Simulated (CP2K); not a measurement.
Malononitrile has these distinct C atoms: C2 (bonded to C and N) and C3 (bonded to 2 C and 2 H).

```xyz
7

N    -2.1855    0.9943   -0.0185
C    -1.2153    0.3553   -0.0124
C    -0.0001   -0.4620    0.0073
C     1.2168    0.3533   -0.0051
N     2.1868    0.9928   -0.0161
H    -0.0068   -1.0966    0.9074
H     0.0041   -1.1370   -0.8626
```

Their partial C K spectra (CP2K XAS_TDP, all-electron GAPW, PBEh(45%), aug-cc-pVDZ, TDA, GW2X-corrected core level, no relativity) are given in random order, each times the number of alike atoms.

Gaussian full width 0.5 eV, oscillator strength per eV, alike atoms added, rows of zeros left out:

```
E (eV)  curve 1  curve 2
288.50    0.000    0.001
288.75    0.000    0.022
289.00    0.000    0.172
289.25    0.000    0.379
289.50    0.000    0.230
289.75    0.000    0.039
290.00    0.000    0.002
291.50    0.001    0.001
291.75    0.013    0.006
292.00    0.035    0.012
292.25    0.025    0.016
292.50    0.008    0.035
292.75    0.019    0.030
293.00    0.030    0.010
293.25    0.013    0.003
293.50    0.003    0.002
293.75    0.014    0.007
294.00    0.051    0.013
294.25    0.083    0.007
294.50    0.076    0.003
294.75    0.042    0.006
295.00    0.013    0.019
295.25    0.002    0.026
295.50    0.002    0.017
295.75    0.022    0.005
296.00    0.061    0.001
296.25    0.065    0.003
296.50    0.057    0.004
296.75    0.050    0.004
297.00    0.019    0.012
297.25    0.002    0.015
297.50    0.000    0.014
297.75    0.001    0.021
298.00    0.003    0.021
298.25    0.004    0.014
298.50    0.003    0.010
298.75    0.002    0.013
299.00    0.010    0.033
299.25    0.032    0.031
299.50    0.028    0.008
299.75    0.008    0.001
300.00    0.001    0.004
300.25    0.000    0.013
300.50    0.000    0.014
300.75    0.000    0.005
301.00    0.001    0.003
```

Which curve belongs to which atom?

Curve 1: C3 (bonded to 2 C and 2 H), leading line at 292.09 eV (f = 0.012 an atom), ionisation energy 295.68 eV, term value 3.59 eV. Curve 2: C2 (bonded to C and N), leading line at 289.22 eV (f = 0.052 an atom), ionisation energy 294.81 eV, term value 5.59 eV. The leading line of an atom is its first one with 35 % of the strongest within 2.5 eV of its lowest line over the strength cut. A line lies at the core ionisation energy, which rises as an atom loses charge to its neighbours or to a π system, less the term value, which is large for a low π* or σ* orbital with weight on that atom.

Measured cost: 16 s on 2 threads of Arm Neoverse V1, shared host (CP2K, core-level spectrum, PBEh(45%), all-electron, C3H2N2, 7 atoms, basis aug-cc-pVDZ).

[Banner, clock and machine lines of the logs are left out without a mark of their own.]

[Logs are printed without paths, hosts, clocks, repeated set-up lines and the standing remarks that a program may print on its own settings, such as how far it seeks lower states.]

[Hosts, paths, dates, database ids (printed as entryN), source tags and the programs' standing remarks are cut or masked in the printed files.]
